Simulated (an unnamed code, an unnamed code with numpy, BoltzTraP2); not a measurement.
## CsKF2 (invented, CuAu-ordered zincblende type): polar coupling, polarons and model mobilities

Wanted: Fröhlich constants, polaron energies and a first estimate of mobilities in CsKF2 (invented, CuAu-ordered zincblende type). The cell was relaxed beforehand at this level; its volume lies 3.3 % under that of the starting entry.

Method: DFT PBE, scalar-relativistic, plane waves, PAW, in the unnamed code.

### Step 1. Starting point

Symmetry: P-4m2, No. 115, tetragonal system. The conventional cell has a = 4.448 Å, b = 4.448 Å, c = 6.297 Å, α = 90.00°, β = 90.00°, γ = 90.00°. Nearest to K lie 4 F at 2.61 Å. Cs has 4 F at 2.85 Å nearest. Nearest to F lie 2 K at 2.61 Å and 2 Cs at 2.85 Å. Farther neighbours and most contacts between anions are not listed.

Coordinates:

```cif
data_structure
_symmetry_space_group_name_H-M 'P 1'
_symmetry_Int_Tables_number 1
_cell_length_a 4.4476
_cell_length_b 4.4476
_cell_length_c 6.2967
_cell_angle_alpha 90.000
_cell_angle_beta 90.000
_cell_angle_gamma 90.000
_cell_volume 124.56
loop_
_atom_site_label
_atom_site_type_symbol
_atom_site_fract_x
_atom_site_fract_y
_atom_site_fract_z
_atom_site_occupancy
K1 K 0.00000 0.00000 0.00000 1
Cs2 Cs 0.50000 0.50000 0.50000 1
F3 F 0.00000 0.50000 0.21808 1
F4 F 0.50000 0.00000 0.78192 1
```

### Step 2. Tight relaxation

The runs that follow take small differences, which need a base closer to rest than an ordinary relaxation gives.

Contents of input.yaml:

```yaml
crystal:
  lattice:
    - [4.4476447792, 0.0, 0.0]
    - [0.0, 4.4476447792, 0.0]
    - [0.0, 0.0, 6.2966908614]
  atoms:
    - { symbol: K, position: [0.0, 0.0, 0.0] }
    - { symbol: Cs, position: [0.5, 0.5, 0.5] }
    - { symbol: F, position: [0.0, 0.5, 0.2180778821] }
    - { symbol: F, position: [0.5, 0.0, 0.7819221179] }
kpoints:
  mp_grid: { grid: [6, 6, 4] }
hamiltonian:
  xc: pbe
scf:
  occupations: { method: fixed }
output:
  forces: true
  stress: true
  eigenvalues: true
relax:
  adjacent_minimum: "off"
  f_tol: 0.001
  max_steps: 60
  cell: { stress_tol: 0.01 }
```

Command:

```console
$ dft run input.yaml --threads 2 --pin off --max-ram 5120MiB --backend cpu --events-out ev --progress --plain --runs-dir out
```

Numbers of over 12 decimals in the logs are rounded to 6 here.

Output:

```text
Engine: dft, aarch64-unknown-linux-gnu
Pseudopotentials: kind: paw
Pseudopotential: K, paw, valence charge 9, recommended cutoff 420 eV (normal), K.paw
Pseudopotential: Cs, paw, valence charge 9, recommended cutoff 420 eV (normal), Cs.paw
Pseudopotential: F, paw, valence charge 7, recommended cutoff 420 eV (normal), F.paw
Functional definition: PBE
  parameter kappa = 0.804
[...]
F+E_penalty+E_count = -8830.12825462 eV   max|allowed force component| = 4.071e-4 eV/Å   (the final SCF, on the basis selected at the relaxed cell)
  cell:  # Å, volume = 124.4948 Å³
    - [4.446686, 0.0, 0]
    - [0.0, 4.446686, 0.0]
    - [0, 0.0, 6.296197]
  atoms:
    - { symbol: K, position: [0, 0.0, 0] }
    - { symbol: Cs, position: [0.5, 0.5, 0.5] }
    - { symbol: F, position: [0, 0.5, 0.218079] }
    - { symbol: F, position: [0.5, 0.0, 0.781921] }
[key lines of the parts left out:]
SCF converged after 6 iterations
Free energy (F): -8830.128255 eV
Fermi energy:    0.383862 eV
P = ⅓ Tr σ = -0.0006 GPa (-0.006 kbar)
```

Run time: 12 s. Hardware: 2 threads of Arm Neoverse V2, shared host; peak memory 0.37 GiB.

Little changed from the start: no atom moved by 0.005 Å and no cell edge by 0.1 %.

This step gave:

| Item | Value |
| --- | --- |
| free energy | -8830.1283 eV |
| pressure | -6.16e-4 GPa |
| energy per atom | -2207.5321 eV |
| volume per atom | 31.12 Å³ |
| VBM k | -0.5, -0.5, 0 |
| CBM k | 0, 0, 0 |
| gap on the ground-state mesh | 4.545 eV |
| direct gap on the ground-state mesh | 4.788 eV |

### Step 3. Curvature at the band edges

The curvature is taken from levels at small steps around each extremum, in 13 directions and at two step lengths.

Contents of input.yaml:

```yaml
crystal:
  lattice:
    - [4.4466862271, 0.0, 0.0]
    - [0.0, 4.4466862271, 0.0]
    - [0.0, 0.0, 6.2961968927]
  atoms:
    - { symbol: K, position: [0.0, 0.0, 0.0] }
    - { symbol: Cs, position: [0.5, 0.5, 0.5] }
    - { symbol: F, position: [0.0, 0.5, 0.2180786511] }
    - { symbol: F, position: [0.5, 0.0, 0.7819213489] }
kpoints:
  mp_grid: { grid: [6, 6, 4] }
hamiltonian:
  xc: pbe
scf:
  occupations: { method: gaussian, width: 0.01 }
  n_extra_bands: 10
output:
  eigenvalues: true
  eigenstates:
    kpoints:
      - [0.0, 0.0, 0.0]
      - [0.005661697, 0.0, 0.0]
      - [0.0, 0.005661697, 0.0]
      - [0.0, 0.0, 0.008016567]
      - [0.004003424, 0.004003424, 0.0]
      - [0.004003424, -0.004003424, 0.0]
      - [0.004003424, 0.0, 0.005668569]
      - [0.004003424, 0.0, -0.005668569]
      [... 98 more points cut here ...]
checkpoint:
  read: start.run
  write: ck
  compress: false
  write_wavefunctions: false
  write_every: 100000
```

Output:

```text
Warning: checkpoint.read: basis.xc_grid differs: saved 2, current 1 (points along each axis for each point of the dense box; where the key is left out runs that use forces, runs that use the stress, dielectric runs by a finite field, finite-displacement phonons, runs of phonons.displacement_patterns under a GGA or a meta-GGA, phonons by method: dfpt, dielectric runs by the response, runs on support functions, runs on [...]
[...]
--- Band table (eV; the first three rows and the last of 30) ---
  k-point 0: bands = [... 12 lower, -0.1589, -0.1153, 0.1414, 0.1414, 4.9284, 7.1993, 7.3473, 10.3674, ... 6 higher]
  k-point 1: bands = [... 12 lower, -0.1345, -0.1345, 0.1153, 0.1153, 5.2901, 7.0716, 7.5663, 9.4956, ... 6 higher]
  k-point 2: bands = [... 12 lower, -0.1039, -0.1039, 0.0822, 0.0822, 5.8961, 6.6448, 8.1625, 8.4492, ... 6 higher]
  k-point 29: bands = [... 12 lower, -0.0808, 0.1518, 0.1518, 0.2447, 6.7164, 7.5706, 7.5706, 8.7606, ... 6 higher]
[key lines of the parts left out:]
SCF converged after 3 iterations
Free energy (F): -8830.128488 eV
Fermi energy:    2.656088 eV
```

It took 17 s on 2 threads; peak memory 0.43 GiB.

This step gave:

| Property | Result |
| --- | --- |
| free energy | -8830.1285 eV |
| gap | 4.545 eV |
| direct gap on the ground-state mesh | 4.787 eV |
| least direct gap at the extrema | 4.787 eV |

Principal masses from central differences at 0.008 and 0.03 1/Å; none where several bands meet, where no mass tensor could be fitted or where the gap at the point is too small for a parabola. Band extrema:

```csv
band,point,k1,k2,k3,valleys in the zone,degeneracy,E - E_VBM (eV),direct gap there (eV),m1 (m_e),m2 (m_e),m3 (m_e),DOS mass of one valley (m_e),conductivity mass (m_e),non-parabolicity (1/eV)
conduction,Γ,0,0,0,1,1,4.545,4.787,0.543,0.543,0.611,0.565,0.564,-
valence,M,-0.5,-0.5,0,1,1,0,6.182,4,4.31,4.31,4.2,4.2,-
```

The refined gap is 4.545 eV, within a few meV of the value on the ground-state mesh. Spin–orbit coupling is left out, and with these heavy atoms it can move the edges and change the masses.

### Step 4. Deformation potentials

Levels of different cells share no zero. Differences between bands need none; single edges are taken against the potential at the nuclei and a deep semicore band.

This step: DFT PBE, scalar-relativistic, plane waves, PAW (unnamed code with numpy post-processing).

Numbers from this step:

| Item | Value |
| --- | --- |
| modulus for uniform scaling (Voigt) | 17.1 GPa |
| conduction volume potential | 1.121 eV, from the deepest semicore band |
| valence volume potential | 2.95 eV, from the deepest semicore band |
| longitudinal constants | 23.5, 23.5, 18.2 GPa, along x, y and z of the run's Cartesian frame, ions relaxed |
| effective acoustic potentials | 1.09, 2.91 eV, electrons and holes, as the scattering model takes them: the volume part, with a shear part where a uniaxial potential or b and d were obtained; below cubic symmetry the r.m.s. over the strain directions that were run, each counted once |
| bulk modulus | 17.1 GPa |
| volume deformation potential of the gap | -1.828 eV, dE_gap/dlnV |
| pressure coefficient of the gap | 107.6 meV/GPa |

Central differences at +-0.005; hydro per unit volume strain; mean over a degenerate set; potential at the nuclei: smooth potential under a Gaussian of 0.2 Å, mean over atoms; neither reference gives absolute potentials. Deformation, by row:

```
strain        band  point  kx (Å⁻¹)  ky (Å⁻¹)  kz (Å⁻¹)  dE/d(strain), from the electrostatic potential at the nuclei (eV)  the same from the deepest semicore band (eV)  lowest branch less the mean (eV)  highest branch less the mean (eV)
 hydro  conduction      Γ         0         0         0                                                             -0.934                                         1.121                                 -                                  -
 hydro     valence      M    -0.707    -0.707         0                                                              0.895                                          2.95                                 -                                  -
    xx  conduction      Γ         0         0         0                                                             -0.964                                         1.324                                 -                                  -
    xx     valence      M    -0.707    -0.707         0                                                              0.818                                         3.106                                 -                                  -
    zz  conduction      Γ         0         0         0                                                             -0.854                                         0.788                                 -                                  -
    zz     valence      M    -0.707    -0.707         0                                                              1.057                                         2.699                                 -                                  -
```

One per cent more volume, by uniform scaling, moves the gap of 4.54 eV by -18 meV.

### Step 5. Linear response at Γ

Polar scattering is set by the two dielectric constants and the longitudinal optical modes, which linear response at the zone centre gives.

This step: DFT PBE, scalar-relativistic, plane waves, PAW (unnamed code).

input.yaml, the sections that differ from step 3:

```yaml
scf:
  occupations: { method: fixed }
output:
  eigenvalues: true
phonons:
  method: dfpt
  dielectric: true
  rigid_motions: translations
# crystal, kpoints, hamiltonian: as in step 3
# checkpoint: removed
```

Output:

```text
[...]
Crystal: 4 atoms, lattice volume = 124.495 Å³
Basis set: ecut = 420 eV, 2477 PW (Γ), exchange–correlation on 60×60×90 points (8 copies of the dense FFT grid, shifted against one another)
Bands: 20, of which v1, the nominal top of the filled ones, is band 16 counted from 1 (15 counted from 0)
Symmetry: 8 space group operations
k-points: 76 of 144 (irreducible under 1 space group operation, time reversal used)
[...]
optical modes at Γ + LO–TO along q̂ = [1.0000, 0.0000, 0.0000]:
      ω (cm⁻¹)  modes    IR ((D/Å)²/amu)
[...]
optical modes at Γ + LO–TO along q̂ = [0.0000, 1.0000, 0.0000]:
      ω (cm⁻¹)  modes    IR ((D/Å)²/amu)
[...]
optical modes at Γ + LO–TO along q̂ = [0.0000, 0.0000, 1.0000]:
      ω (cm⁻¹)  modes    IR ((D/Å)²/amu)
[...]
153.62      2             3.0978
        180.36      2             5.2401
        212.40      1             0.0000
        262.35      1             4.3671
[key lines of the parts left out:]
SCF converged after 8 iterations
Free energy (F): -8830.128255 eV
Fermi energy:    0.383865 eV
```

Wall time 1.7 min (2 threads); peak memory 1.1 GiB.

Numbers from this step:

```
free energy                         : -8830.1283 eV
point group                         : -42m
direct gap on the ground-state mesh : 4.788 eV
```

ε∞:

```
1.89 0.00 0.00
0.00 1.89 0.00
0.00 0.00 1.88
```

ε₀ (ions relaxed, fixed cell):

```
4.44 0.00 0.00
0.00 4.44 0.00
0.00 0.00 4.59
```

Born charge (rows field, columns displacement) (e), principal values of the symmetric part by kind of site:

| atom | atoms with these values | low | middle | high | mean |
| --- | --- | --- | --- | --- | --- |
| K1 | 1 | 1.11 | 1.12 | 1.12 | 1.11 |
| Cs2 | 1 | 1.17 | 1.17 | 1.25 | 1.20 |
| F3 | 2 | -1.26 | -1.18 | -1.03 | -1.16 |

In full for F3:

```
-1.26  0.00  0.00
 0.00 -1.03  0.00
 0.00  0.00 -1.18
```

Transverse modes. Infrared lines, with heights relative to the strongest:

| position (cm⁻¹) | label | IR intensity ((D/A)^2/amu), degenerate modes summed, relative |
| --- | --- | --- |
| 59 | E | 0.3 |
| 118 | B2 | 5.0 |
| 154 | E | 59 |
| 172 | B2 | 79 |
| 180 | E | 100 |
| 212 | A1 | 0.0 |

No LO-TO term; unit eigenvectors of the mass-weighted matrix. The modes at Γ (shares of kinetic energy by element, %):

| mode | frequency (cm⁻¹) | symmetry | K % | Cs % | F % |
| --- | --- | --- | --- | --- | --- |
| 1 | 0.0 | - | 19 | 63 | 18 |
| 2 | 0.0 | - | 19 | 63 | 18 |
| 3 | 0.0 | - | 19 | 63 | 18 |
| 4 | 59.2 | E | 46 | 27 | 27 |
| 5 | 59.2 | E | 46 | 27 | 27 |
| 6 | 118.0 | B2 | 46 | 36 | 18 |
| 7 | 153.6 | E | 0 | 10 | 90 |
| 8 | 153.6 | E | 0 | 10 | 90 |
| 9 | 172.0 | B2 | 35 | 1 | 64 |
| 10 | 180.4 | E | 35 | 0 | 65 |
| 11 | 180.4 | E | 35 | 0 | 65 |
| 12 | 212.4 | A1 | 0 | 0 | 100 |

Displacements in mode 4 (59.2 cm⁻¹), the largest set to 1:
```
K1   0.93  0.00  0.00
Cs2 -0.38  0.00  0.00
F3  -0.22  0.00  0.00
F4   1.00  0.00  0.00
```

Displacements in mode 10 (180.4 cm⁻¹), the largest set to 1:
```
K1  -0.52  0.00  0.00
Cs2 -0.01  0.00  0.00
F3   0.18  0.00  0.00
F4   1.00  0.00  0.00
```

The ions raise the dielectric constant from 1.89 to 4.49, as means over the axes. At Γ itself the modes leave out the LO-TO term; with it the longitudinal polar modes lie above their transverse partners.

### Step 6. Polaron and mobility models

The masses and dielectric data now enter closed formulas: Feynman's polaron for polar coupling.

This step: DFT PBE, scalar-relativistic, plane waves, PAW (unnamed code with numpy post-processing).

Isotropic Froehlich model, one effective LO mode; binding, v, w, mass and radius near 0 K, while the mobility takes v and w at 300 K. Polarons, by row:

| carrier | Froehlich alpha | alpha hw (meV) | Feynman binding energy (meV) | v | w | model mass v²/w² (band masses) | radius (Å) | Hellwarth mobility at 300 K (cm²/Vs) |
| --- | --- | --- | --- | --- | --- | --- | --- | --- |
| electron | 4.77 | 152 | 166 | 3.92 | 2.14 | 3.37 | 15.2 | 4.59 |
| hole | 13 | 416 | 670 | 22.3 | 1.1 | 409 | 1.96 | 0.042 |

Polar modes alone. Electron mobility, Hellwarth polaron against temperature:

| temperature (K) | electron mobility, Hellwarth polaron (cm²/Vs) |
| --- | --- |
| 100 | 27.6 |
| 150 | 10.3 |
| 200 | 6.62 |
| 300 | 4.59 |
| 400 | 3.98 |
| 500 | 3.68 |
| 700 | 3.36 |

Polar modes alone. Hole mobility, Hellwarth polaron against temperature:

```
temperature (K)  hole mobility, Hellwarth polaron (cm²/Vs)
            100                                       4.35
            150                                      0.584
            200                                      0.169
            300                                      0.042
            400                                     0.0241
            500                                     0.0206
            700                                     0.0222
```

Formulas: α = (e²/4πε₀ħ)(1/ε∞ − 1/ε₀)√(m/2ħω) with the density-of-states mass of one valley; Feynman's variational v and w at temperature (Ōsaka), with Hellwarth's mobility on the conductivity mass; acoustic rate ∝ D² kT g(E)/C; Brooks–Herring impurities; elastic rates added at each energy, and the polar term solved with its in-scattering on Rode's ladder of energies E ± ħω; hydrogenic level 13.6 eV · m/ε₀² on the conductivity mass.

The models took:

| Property | Result |
| --- | --- |
| masses from | DFT PBE, scalar-relativistic, plane waves, PAW  |
| coupling from | DFT PBE, scalar-relativistic, plane waves, PAW  |
| ε∞ | 1.886  |
| ε static | 4.489  |
| LO energy | 31.98 meV, effective (Hellwarth-Biaggio B) |
| longitudinal modulus | 21.7 GPa |
| potential reference | deepest semicore band  |
| electron DOS mass | 0.565 m_e, one valley and band |
| electron conductivity mass | 0.564 m_e |
| electron valleys or bands | 1  |
| hole DOS mass | 4.2 m_e, one valley and band |
| hole conductivity mass | 4.2 m_e |
| hole valleys or bands | 1  |

### Step 7. Results

| Item | Value |
| --- | --- |
| electron polaron | α = 4.77, binding 166 meV, Hellwarth mobility (polar modes) 4.59 cm²/Vs at 300 K |
| hole polaron | α = 13, binding 670 meV, Hellwarth mobility (polar modes) 0.042 cm²/Vs at 300 K |

What this shows: The electron couples with intermediate strength. The hole couples strongly (α over 6): the continuum model fails near the lattice spacing, and a small polaron is likely. No relaxation-time mobility is given for the electron: its polar coupling is too strong for a scattering picture. No relaxation-time mobility is given for the hole: its polar coupling is too strong for a scattering picture. The continuum model cannot tell whether a carrier traps itself on a few atoms, as holes do in many halides and oxides. The polaron radius of the hole lies under the size of the cell, where the continuum picture fails. These are closed-form models on parabolic, isotropic bands, good for trends. They leave out intervalley, optical deformation and piezoelectric scattering, so where polar coupling is weak the mobilities can be several times too high, for holes up to ten times. Semilocal functionals usually give gaps that are too small, and light masses that are too light along with them. Spin–orbit coupling is left out, which can shift and split bands of the heavier elements. The structure was built on a prototype and is not known to exist; its stability against other structures was not tested. Heavy hole masses rest on level differences of a few meV, which the changing plane-wave count disturbs at this cutoff; they can be off by a quarter.

[Launcher and loader lines and one remark on files are left out of these logs.]

[Logs are printed without paths, hosts, clocks, repeated set-up lines and the standing remarks that a program may print on its own settings, such as how far it seeks lower states.]

[Hosts, paths, dates, database ids (printed as entryN), source tags and the programs' standing remarks are cut or masked in the printed files.]
